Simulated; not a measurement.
# Br on W(110): change of the work function, part 2 of 5

How does Br on the longbridge site change the work function of W(110) as the layer fills?

Plane-wave DFT, LDA, built-in PAW.

So far, work function, upper face (eV): step 2 (the clean slab) 5.05.

**3. Adsorbate added, k-mesh 4×4×1, coverage 0.111 ML**

System of this step: W36Br (Br/W(110)). The cell holds 37 atoms: 36 W and 1 Br. Cell: a = 8.210 Å, b = 8.210 Å, c = 27.063 Å, α = 90.0°, β = 90.0°, γ = 70.5°. Vacuum lies along c.

The clean slab as it ended is repeated in the plane and the adsorbate is set on one face; the cell's size fixes the coverage, and the k-mesh shrinks with it to keep the sampling density about even. Adsorbate and upper layers relax, since the dipole depends on the height.

input.yaml reads:

```yaml
crystal:
  lattice:
    - [6.7033722855, -4.74, 0.0]
    - [6.7033722855, 4.74, 0.0]
    - [0.0, 0.0, 27.0633793813]
  atoms:
    - { symbol: W, position: [0.0, 0.0, 0.3325527043] }
    - { symbol: W, position: [0.1666666667, 0.1666666667, 0.4151165777] }
    - { symbol: W, position: [0.0, 0.0, 0.4964856694] }
    - { symbol: W, position: [0.1666666667, 0.1666666667, 0.5749155907] }
    - { symbol: W, position: [0.0, 0.3333333333, 0.3325527043] }
    - { symbol: W, position: [0.1666666667, 0.5, 0.4151165777] }
    - { symbol: W, position: [0.0, 0.3333333333, 0.4964856694] }
    - { symbol: W, position: [0.1666666667, 0.5, 0.5749155907] }
    - { symbol: W, position: [0.0, 0.6666666667, 0.3325527043] }
    - { symbol: W, position: [0.1666666667, 0.8333333333, 0.4151165777] }
    - { symbol: W, position: [0.0, 0.6666666667, 0.4964856694] }
    - { symbol: W, position: [0.1666666667, 0.8333333333, 0.5749155907] }
    - { symbol: W, position: [0.3333333333, 0.0, 0.3325527043] }
    - { symbol: W, position: [0.5, 0.1666666667, 0.4151165777] }
    - { symbol: W, position: [0.3333333333, 0.0, 0.4964856694] }
    - { symbol: W, position: [0.5, 0.1666666667, 0.5749155907] }
    - { symbol: W, position: [0.3333333333, 0.3333333333, 0.3325527043] }
    - { symbol: W, position: [0.5, 0.5, 0.4151165777] }
    - { symbol: W, position: [0.3333333333, 0.3333333333, 0.4964856694] }
    - { symbol: W, position: [0.5, 0.5, 0.5749155907] }
    - { symbol: W, position: [0.3333333333, 0.6666666667, 0.3325527043] }
    - { symbol: W, position: [0.5, 0.8333333333, 0.4151165777] }
    - { symbol: W, position: [0.3333333333, 0.6666666667, 0.4964856694] }
    - { symbol: W, position: [0.5, 0.8333333333, 0.5749155907] }
    - { symbol: W, position: [0.6666666667, 0.0, 0.3325527043] }
    - { symbol: W, position: [0.8333333333, 0.1666666667, 0.4151165777] }
    - { symbol: W, position: [0.6666666667, 0.0, 0.4964856694] }
    - { symbol: W, position: [0.8333333333, 0.1666666667, 0.5749155907] }
    - { symbol: W, position: [0.6666666667, 0.3333333333, 0.3325527043] }
    - { symbol: W, position: [0.8333333333, 0.5, 0.4151165777] }
    - { symbol: W, position: [0.6666666667, 0.3333333333, 0.4964856694] }
    - { symbol: W, position: [0.8333333333, 0.5, 0.5749155907] }
    - { symbol: W, position: [0.6666666667, 0.6666666667, 0.3325527043] }
    - { symbol: W, position: [0.8333333333, 0.8333333333, 0.4151165777] }
    - { symbol: W, position: [0.6666666667, 0.6666666667, 0.4964856694] }
    - { symbol: W, position: [0.8333333333, 0.8333333333, 0.5749155907] }
    - { symbol: Br, position: [0.0, 0.0, 0.6674472957] }
kpoints:
  mp_grid: { grid: [4, 4, 1] }
hamiltonian:
  xc: lda
scf:
  occupations: { method: fermi_dirac, width: 0.1 }
  convergence: { dr2_threshold: 1.0e-08 }
efield:
  axis: 3
  dipole_correction: true
  ramp_position: 0.97
  ramp_width: 0.06
relax:
  f_tol: 0.02
  max_steps: 60
  constraints:
    - { sites: [0, 1, 4, 5, 8, 9, 12, 13, 16, 17, 20, 21, 24, 25, 28, 29, 32, 33] }
output:
  bader: true
  write_potential: true
  write_density: true
  volumetric_format: npy
```

Run with:

```console
> dft run input.yaml --threads 4 --pin off --max-ram 12288MiB --backend cpu --events-out ev --progress --plain --runs-dir out
```

Numbers of over 12 decimals in the logs are rounded to 6 here.

The program printed:

```text
[...]
Crystal: 37 atoms, lattice volume = 1719.823 Å³
Basis set: ecut = 420 eV, 33623 PW (Γ)
Bands: 307, of which v1, the nominal top of the filled ones, is band 256 counted from 1 (255 counted from 0)
Symmetry: 4 space group operations
[...]
k-points: 7 of 16
[...]
SCF iter   1: F=—  HF=-367342.046424 eV  |F-HF|=—  |Δ(HF+E_count)|=         —  Δρ=1.05e-2  dr2=2.28e1  ethr=1.77e-3  p=0.048 e·Å  D=5.07e-3 V/Å  ΔV_dip=-0.14 eV  dr2_dipole=6.13e-2  V_vac-E_F(+/−)=5.25/5.39 eV  ⟨swp⟩=10.9  Hψ=11589  notcnv=0
[...]
SCF iter  10: F=-367340.955322 eV  HF=-367340.955322 eV  |F-HF|=5.06e-9  |Δ(HF+E_count)|=   7.92e-9  Δρ=4.43e-7  dr2=8.75e-9  ethr=1.96e-12  p=0.034 e·Å  D=3.57e-3 V/Å  ΔV_dip=-0.10 eV  dr2_dipole=2.60e-11  V_vac-E_F(+/−)=5.08/5.18 eV  ⟨swp⟩=12.3  Hψ=17164  notcnv=0
SCF 1 converged in 10 iterations: F = -367340.955322 eV  dr2 = 8.75e-9
[...]
relax step   1: F+E_penalty+E_count = -367340.95532178 eV  Δ(F+E_penalty+E_count) = +0.000e0 eV  max|allowed force component| = 1.782e0 eV/Å  Δτ_max = 0.0000 Å  (10 SCF iters, accepted)
[...]
SCF iter   9: F=-367341.332145 eV  HF=-367341.332145 eV  |F-HF|=3.84e-9  |Δ(HF+E_count)|=   3.28e-8  Δρ=4.03e-7  dr2=7.09e-9  ethr=1.96e-12  p=0.122 e·Å  D=1.29e-2 V/Å  ΔV_dip=-0.35 eV  dr2_dipole=1.78e-10  V_vac-E_F(+/−)=4.83/5.18 eV  ⟨swp⟩=12.0  Hψ=16508  notcnv=0
SCF 2 converged in 9 iterations: F = -367341.332145 eV  dr2 = 7.09e-9
relax step   2: F+E_penalty+E_count = -367341.33214461 eV  Δ(F+E_penalty+E_count) = -3.768e-1 eV  max|allowed force component| = 1.303e0 eV/Å  Δτ_max = 0.1948 Å  (9 SCF iters, accepted)
SCF iter   1: F=—  HF=-367341.539295 eV  |F-HF|=—  |Δ(HF+E_count)|=         —  Δρ=1.99e-3  dr2=1.93e-1  ethr=8.40e-4  p=0.122 e·Å  D=1.29e-2 V/Å  ΔV_dip=-0.35 eV  dr2_dipole=3.57e-2  V_vac-E_F(+/−)=4.82/5.17 eV  ⟨swp⟩=6.7  Hψ=5313  notcnv=0
[...]
SCF iter   9: F=-367341.499112 eV  HF=-367341.499112 eV  |F-HF|=7.57e-10  |Δ(HF+E_count)|=   7.97e-9  Δρ=1.68e-7  dr2=9.55e-10  ethr=1.96e-12  p=0.178 e·Å  D=1.87e-2 V/Å  ΔV_dip=-0.51 eV  dr2_dipole=2.47e-13  V_vac-E_F(+/−)=4.67/5.18 eV  ⟨swp⟩=10.9  Hψ=14383  notcnv=0
SCF 3 converged in 9 iterations: F = -367341.499112 eV  dr2 = 9.55e-10
[...]
relax step   3: F+E_penalty+E_count = -367341.49911179 eV  Δ(F+E_penalty+E_count) = -1.670e-1 eV  max|allowed force component| = 2.569e-1 eV/Å  Δτ_max = 0.1950 Å  (9 SCF iters, accepted)
[...]
relax step   4: F+E_penalty+E_count = -367341.51391224 eV  Δ(F+E_penalty+E_count) = -1.480e-2 eV  max|allowed force component| = 2.817e-1 eV/Å  Δτ_max = 0.1324 Å  (9 SCF iters, accepted)
[...]
relax step   5: F+E_penalty+E_count = -367341.52822862 eV  Δ(F+E_penalty+E_count) = -1.432e-2 eV  max|allowed force component| = 8.278e-2 eV/Å  Δτ_max = 0.0577 Å  (8 SCF iters, accepted)
SCF iter   1: F=—  HF=-367341.528799 eV  |F-HF|=—  |Δ(HF+E_count)|=         —  Δρ=4.32e-4  dr2=5.62e-3  ethr=8.54e-6  p=0.188 e·Å  D=1.98e-2 V/Å  ΔV_dip=-0.54 eV  dr2_dipole=4.34e-4  V_vac-E_F(+/−)=4.64/5.18 eV  ⟨swp⟩=3.0  Hψ=4392  notcnv=0
[...]
SCF iter   7: F=-367341.530745 eV  HF=-367341.530745 eV  |F-HF|=5.24e-10  |Δ(HF+E_count)|=   2.79e-9  Δρ=4.08e-7  dr2=3.67e-9  ethr=1.96e-12  p=0.188 e·Å  D=1.98e-2 V/Å  ΔV_dip=-0.54 eV  dr2_dipole=6.66e-12  V_vac-E_F(+/−)=4.64/5.18 eV  ⟨swp⟩=12.0  Hψ=16676  notcnv=0
SCF 6 converged in 7 iterations: F = -367341.530745 eV  dr2 = 3.67e-9
relax step   6: F+E_penalty+E_count = -367341.53074451 eV  Δ(F+E_penalty+E_count) = -2.516e-3 eV  max|allowed force component| = 1.848e-2 eV/Å  Δτ_max = 0.0132 Å  (7 SCF iters, accepted)
NSCF: frozen V_eff on 7 k-points
[...]
SCF converged after 7 iterations
Free energy (F): -367341.530745 eV
[...]
Internal energy: -367340.707891 eV  (E = F + TS)
E sigma→0 (E₀):  -367341.119318 eV
Entropy (-TS):   -0.822853 eV (-22.239 meV/atom)
Fermi energy:    4.345919 eV
Dipole field:    D = 0.019823 V/Å  (p = 0.188409 e·Å, saw-weighted, corrected)
Work function:   Φ+ = 4.6425 eV   Φ− = 5.1790 eV
[...]
--- Forces (eV/Å), atoms counted from 1 ---
  atom   1  W      0.00000000     0.00000000     0.90677630
  atom   2  W     -0.01784998    -0.00000000    -0.88814094
  atom   3  W      0.00000000    -0.00000000    -0.01847529
  atom   4  W     -0.01118628    -0.00000000    -0.01448464
  atom   5  W     -0.02007266    -0.01647062     0.91085269
  atom   6  W     -0.09365297    -0.00767945    -0.94118053
  atom   7  W     -0.00091573     0.00230330     0.00094203
  atom   8  W     -0.01094869     0.00092019     0.00466174
  atom   9  W      0.02007266     0.01647062     0.91085269
  atom  10  W      0.00000000     0.03270310    -0.87950059
  atom  11  W      0.00091573    -0.00230330     0.00094203
  atom  12  W      0.00000000    -0.00450861     0.00974371
  atom  13  W     -0.02007266     0.01647062     0.91085269
  atom  14  W     -0.09365297     0.00767945    -0.94118053
  atom  15  W     -0.00091573    -0.00230330     0.00094203
  atom  16  W     -0.01094869    -0.00092019     0.00466174
  atom  17  W      0.03243059     0.00000000     0.96224097
  atom  18  W      0.00000000    -0.00000000    -1.00721727
  atom  19  W     -0.00716698    -0.00000000    -0.00136440
  atom  20  W      0.00000000    -0.00000000    -0.01479858
  atom  21  W      0.00000000     0.03305957     0.92139558
  atom  22  W      0.09365297    -0.00767945    -0.94118053
  atom  23  W      0.00000000     0.00577972     0.00493800
  atom  24  W      0.01094869     0.00092019     0.00466174
  atom  25  W      0.02007266    -0.01647062     0.91085269
  atom  26  W      0.00000000    -0.03270310    -0.87950059
  atom  27  W      0.00091573     0.00230330     0.00094203
  atom  28  W      0.00000000     0.00450861     0.00974371
  atom  29  W      0.00000000    -0.03305957     0.92139558
  atom  30  W      0.09365297     0.00767945    -0.94118053
  atom  31  W      0.00000000    -0.00577972     0.00493800
  atom  32  W      0.01094869    -0.00092019     0.00466174
  atom  33  W     -0.03243059     0.00000000     0.96224097
  atom  34  W      0.01784998    -0.00000000    -0.88814094
  atom  35  W      0.00716698    -0.00000000    -0.00136440
  atom  36  W      0.01118628     0.00000000    -0.01448464
  atom  37  Br     0.00000000     0.00000000     0.00126493
  max |Σ_I F_I| component: 1.69e-3 eV/Å
--- Band table (eV; the first three rows and the last of 7) ---
  k-point 0: bands = [... 252 lower, 4.1066, 4.1508, 4.1586, 4.4665, 4.7952, 4.8284, 4.9114, 5.0683, ... 47 higher]
  k-point 1: bands = [... 252 lower, 4.2403, 4.3613, 4.3841, 4.4989, 4.5684, 4.6416, 4.6789, 4.6956, ... 47 higher]
  k-point 2: bands = [... 252 lower, 4.2791, 4.3304, 4.3350, 4.4120, 4.4773, 4.5108, 4.6116, 4.6721, ... 47 higher]
  k-point 6: bands = [... 252 lower, 3.7679, 3.8683, 4.0069, 4.1196, 4.1932, 4.2181, 4.2248, 4.3446, ... 47 higher]
--- Relaxed structure (6 steps of the walk, 6 accepted, 0 SCFs on fresh bases) ---
  F+E_penalty+E_count = -367341.53074451 eV   max|allowed force component| = 1.848e-2 eV/Å
  atoms:
    - { symbol: W, position: [0.0, 0.0, 0.3325527043] }
    - { symbol: W, position: [0.1666666667, 0.1666666667, 0.415117] }
    - { symbol: W, position: [0, 0, 0.496538] }
    - { symbol: W, position: [0.169294, 0.169294, 0.576570] }
    - { symbol: W, position: [0.0, 0.3333333333, 0.3325527043] }
    - { symbol: W, position: [0.166667, 0.5, 0.415117] }
    - { symbol: W, position: [-0.000768914, 0.332723, 0.496862] }
    - { symbol: W, position: [0.165289, 0.498455, 0.575060] }
    - { symbol: W, position: [0.0, 0.6666666667, 0.3325527043] }
    - { symbol: W, position: [0.166667, 0.8333333333, 0.415117] }
    - { symbol: W, position: [0.000768914, 0.667277, 0.496862] }
    - { symbol: W, position: [0.171727, 0.828273, 0.574842] }
    - { symbol: W, position: [0.3333333333, 0.0, 0.3325527043] }
    - { symbol: W, position: [0.5, 0.166667, 0.415117] }
    - { symbol: W, position: [0.332723, -0.000768914, 0.496862] }
    - { symbol: W, position: [0.498455, 0.165289, 0.575060] }
    - { symbol: W, position: [0.3333333333, 0.3333333333, 0.3325527043] }
    - { symbol: W, position: [0.5, 0.5, 0.415117] }
    - { symbol: W, position: [0.331961, 0.331961, 0.496736] }
    - { symbol: W, position: [0.5, 0.5, 0.573788] }
    - { symbol: W, position: [0.333333, 0.6666666667, 0.3325527043] }
    - { symbol: W, position: [0.500000, 0.833333, 0.415117] }
    - { symbol: W, position: [0.335491, 0.664509, 0.495513] }
    - { symbol: W, position: [0.501545, 0.834711, 0.575060] }
    - { symbol: W, position: [0.6666666667, 0.0, 0.3325527043] }
    - { symbol: W, position: [0.8333333333, 0.166667, 0.415117] }
    - { symbol: W, position: [0.667277, 0.000768914, 0.496862] }
    - { symbol: W, position: [0.828273, 0.171727, 0.574842] }
    - { symbol: W, position: [0.6666666667, 0.333333, 0.3325527043] }
    - { symbol: W, position: [0.833333, 0.500000, 0.415117] }
    - { symbol: W, position: [0.664509, 0.335491, 0.495513] }
    - { symbol: W, position: [0.834711, 0.501545, 0.575060] }
    - { symbol: W, position: [0.6666666667, 0.6666666667, 0.3325527043] }
    - { symbol: W, position: [0.8333333333, 0.8333333333, 0.415117] }
    - { symbol: W, position: [0.668039, 0.668039, 0.496736] }
    - { symbol: W, position: [0.830706, 0.830706, 0.576570] }
    - { symbol: Br, position: [2.797484130624032e-18, -2.797484130624032e-18, 0.649794] }
--- Bader charges: 37 sites ---
  site symbol  charge [e]  shift [e]
     0      W     -0.0538     0.0000
     1      W      0.0501     0.0000
     2      W      0.0529     0.0000
     3      W      0.0179     0.0000
     4      W     -0.0517     0.0000
     5      W      0.0464     0.0000
     6      W      0.0713     0.0000
     7      W     -0.0361     0.0000
     8      W     -0.0517     0.0000
     9      W      0.0480     0.0000
    10      W      0.0713     0.0000
    11      W      0.0545     0.0003
    12      W     -0.0517     0.0000
    13      W      0.0463     0.0000
    14      W      0.0713     0.0000
    15      W     -0.0361     0.0000
    16      W     -0.0503     0.0000
    17      W      0.0451     0.0000
    18      W      0.0666     0.0000
    19      W     -0.0298     0.0000
    20      W     -0.0527     0.0000
    21      W      0.0463     0.0000
    22      W      0.0355     0.0000
    23      W     -0.0361     0.0000
    24      W     -0.0517     0.0000
    25      W      0.0480     0.0000
    26      W      0.0713     0.0000
    27      W      0.0545     0.0003
    28      W     -0.0526     0.0000
    29      W      0.0464     0.0000
    30      W      0.0355     0.0000
    31      W     -0.0361     0.0000
    32      W     -0.0503     0.0000
    33      W      0.0501     0.0000
    34      W      0.0666     0.0000
    35      W      0.0180     0.0000
    36     Br     -0.4729     0.0006
  estimated error of the sums over rays = 8.4e-4 e
```

It took 19 min on 4 threads of Arm Neoverse V1, shared host; peak memory 9.4 GiB.

This run has no spin polarisation although its electron count is odd.

Relaxation path:

| step | energy less that of the first step (eV) | largest force component (eV/Å) |
| --- | --- | --- |
| 1 | 0.0000 | 1.7819 |
| 2 | -0.3768 | 1.3030 |
| 3 | -0.5438 | 0.2569 |
| 4 | -0.5586 | 0.2817 |
| 5 | -0.5729 | 0.0828 |
| 6 | -0.5754 | 0.0185 |

Forces are held to the 4 operations that the run works with; a distortion that breaks them can't arise in this run.

The atoms that moved most (Å):

| atom | dx | dy | dz | length |
| --- | --- | --- | --- | --- |
| Br37 | 0.000 | 0.000 | -0.478 | 0.478 |
| W4 | 0.035 | 0.000 | 0.045 | 0.057 |
| W36 | -0.035 | 0.000 | 0.045 | 0.057 |
| W28 | 0.000 | 0.048 | -0.002 | 0.048 |
| W12 | 0.000 | -0.048 | -0.002 | 0.048 |
| W31 | 0.000 | 0.020 | -0.026 | 0.033 |
| W23 | 0.000 | -0.020 | -0.026 | 0.033 |
| W20 | 0.000 | 0.000 | -0.031 | 0.031 |

Final coordinates:

```cif
data_structure
_symmetry_space_group_name_H-M 'P 1'
_symmetry_Int_Tables_number 1
_cell_length_a 8.2099
_cell_length_b 8.2099
_cell_length_c 27.0634
_cell_angle_alpha 90.000
_cell_angle_beta 90.000
_cell_angle_gamma 70.529
_cell_volume 1719.82
loop_
_atom_site_label
_atom_site_type_symbol
_atom_site_fract_x
_atom_site_fract_y
_atom_site_fract_z
_atom_site_occupancy
W1 W 0.00000 0.00000 0.33255 1
W2 W 0.16667 0.16667 0.41512 1
W3 W 0.00000 0.00000 0.49654 1
W4 W 0.16929 0.16929 0.57657 1
W5 W 0.00000 0.33333 0.33255 1
W6 W 0.16667 0.50000 0.41512 1
W7 W 0.99923 0.33272 0.49686 1
W8 W 0.16529 0.49845 0.57506 1
W9 W 0.00000 0.66667 0.33255 1
W10 W 0.16667 0.83333 0.41512 1
W11 W 0.00077 0.66728 0.49686 1
W12 W 0.17173 0.82827 0.57484 1
W13 W 0.33333 0.00000 0.33255 1
W14 W 0.50000 0.16667 0.41512 1
W15 W 0.33272 0.99923 0.49686 1
W16 W 0.49845 0.16529 0.57506 1
W17 W 0.33333 0.33333 0.33255 1
W18 W 0.50000 0.50000 0.41512 1
W19 W 0.33196 0.33196 0.49674 1
W20 W 0.50000 0.50000 0.57379 1
W21 W 0.33333 0.66667 0.33255 1
W22 W 0.50000 0.83333 0.41512 1
W23 W 0.33549 0.66451 0.49551 1
W24 W 0.50155 0.83471 0.57506 1
W25 W 0.66667 0.00000 0.33255 1
W26 W 0.83333 0.16667 0.41512 1
W27 W 0.66728 0.00077 0.49686 1
W28 W 0.82827 0.17173 0.57484 1
W29 W 0.66667 0.33333 0.33255 1
W30 W 0.83333 0.50000 0.41512 1
W31 W 0.66451 0.33549 0.49551 1
W32 W 0.83471 0.50155 0.57506 1
W33 W 0.66667 0.66667 0.33255 1
W34 W 0.83333 0.83333 0.41512 1
W35 W 0.66804 0.66804 0.49674 1
W36 W 0.83071 0.83071 0.57657 1
Br37 Br 0.00000 0.00000 0.64979 1
```

This step gave:

```yaml
energy_at_zero_smearing: -367341.1193 eV
work_function_upper_face: 4.643 eV
work_function_lower_face: 5.179 eV
dipole_along_the_normal: 0.1884 e·Å
step_between_the_vacuum_levels: -0.5365 eV
```

Running mean over 2.234 Å of the planar mean; the ramp of the sawtooth is left out. Table of electron's electrostatic potential energy less the Fermi level by z:

z (Å), electron's electrostatic potential energy less the Fermi level (eV) and a bar from the least value:
```
      3.5        5.2 ##############################
      4.0        5.2 ##############################
      4.5        5.2 ##############################
      5.0        5.2 ##############################
      5.5        5.1 ##############################
      6.0        5.0 ##############################
      6.5        4.7 #############################
      7.0        3.6 ###########################
      7.5        0.1 ######################
      8.0       -5.5 #############
      8.5      -10.2 #####
      9.0      -12.0 ##
      9.5      -12.2 ##
     10.0      -12.3 ##
     10.5      -12.4 ##
     11.0      -12.5 ##
     11.5      -12.7 #
     12.0      -12.9 #
     12.5      -12.9 #
     13.0      -12.8 #
     13.5      -12.8 #
     14.0      -13.3 
     14.5      -13.5 
     15.0      -13.1 #
     15.5      -12.4 ##
     16.0      -11.0 ####
     16.5       -7.3 ##########
     17.0       -2.1 ##################
     17.5        1.5 ########################
     18.0        2.8 ##########################
     18.5        3.5 ###########################
     19.0        4.2 ############################
     19.5        4.5 #############################
     20.0        4.6 #############################
     20.5        4.6 #############################
     21.0        4.6 #############################
     21.5        4.6 #############################
     22.0        4.6 #############################
     22.5        4.6 #############################
     23.0        4.6 #############################
     23.5        4.6 #############################
```

The relaxation took 6 steps and lowered the energy by 0.58 eV; the largest force on the free atoms ends at 0.018 eV/Å.

The covered face has 4.64 eV, -0.40 eV against the clean one; the bare back face has moved by -0.01 eV, a measure of how thin the slab is.

(Part 2 of 5 ends here.)

[Logs are printed without paths, hosts, clocks, repeated set-up lines and the standing remarks that a program may print on its own settings, such as how far it seeks lower states.]

[Hosts, paths, dates, database ids (printed as entryN), source tags and the programs' standing remarks are cut or masked in the printed files.]

[Maps of the electrostatic potential energy from the program leave out the sawtooth potential of an applied field or a dipole correction, so their vacuum need not be flat; planar profiles and work functions include it.]
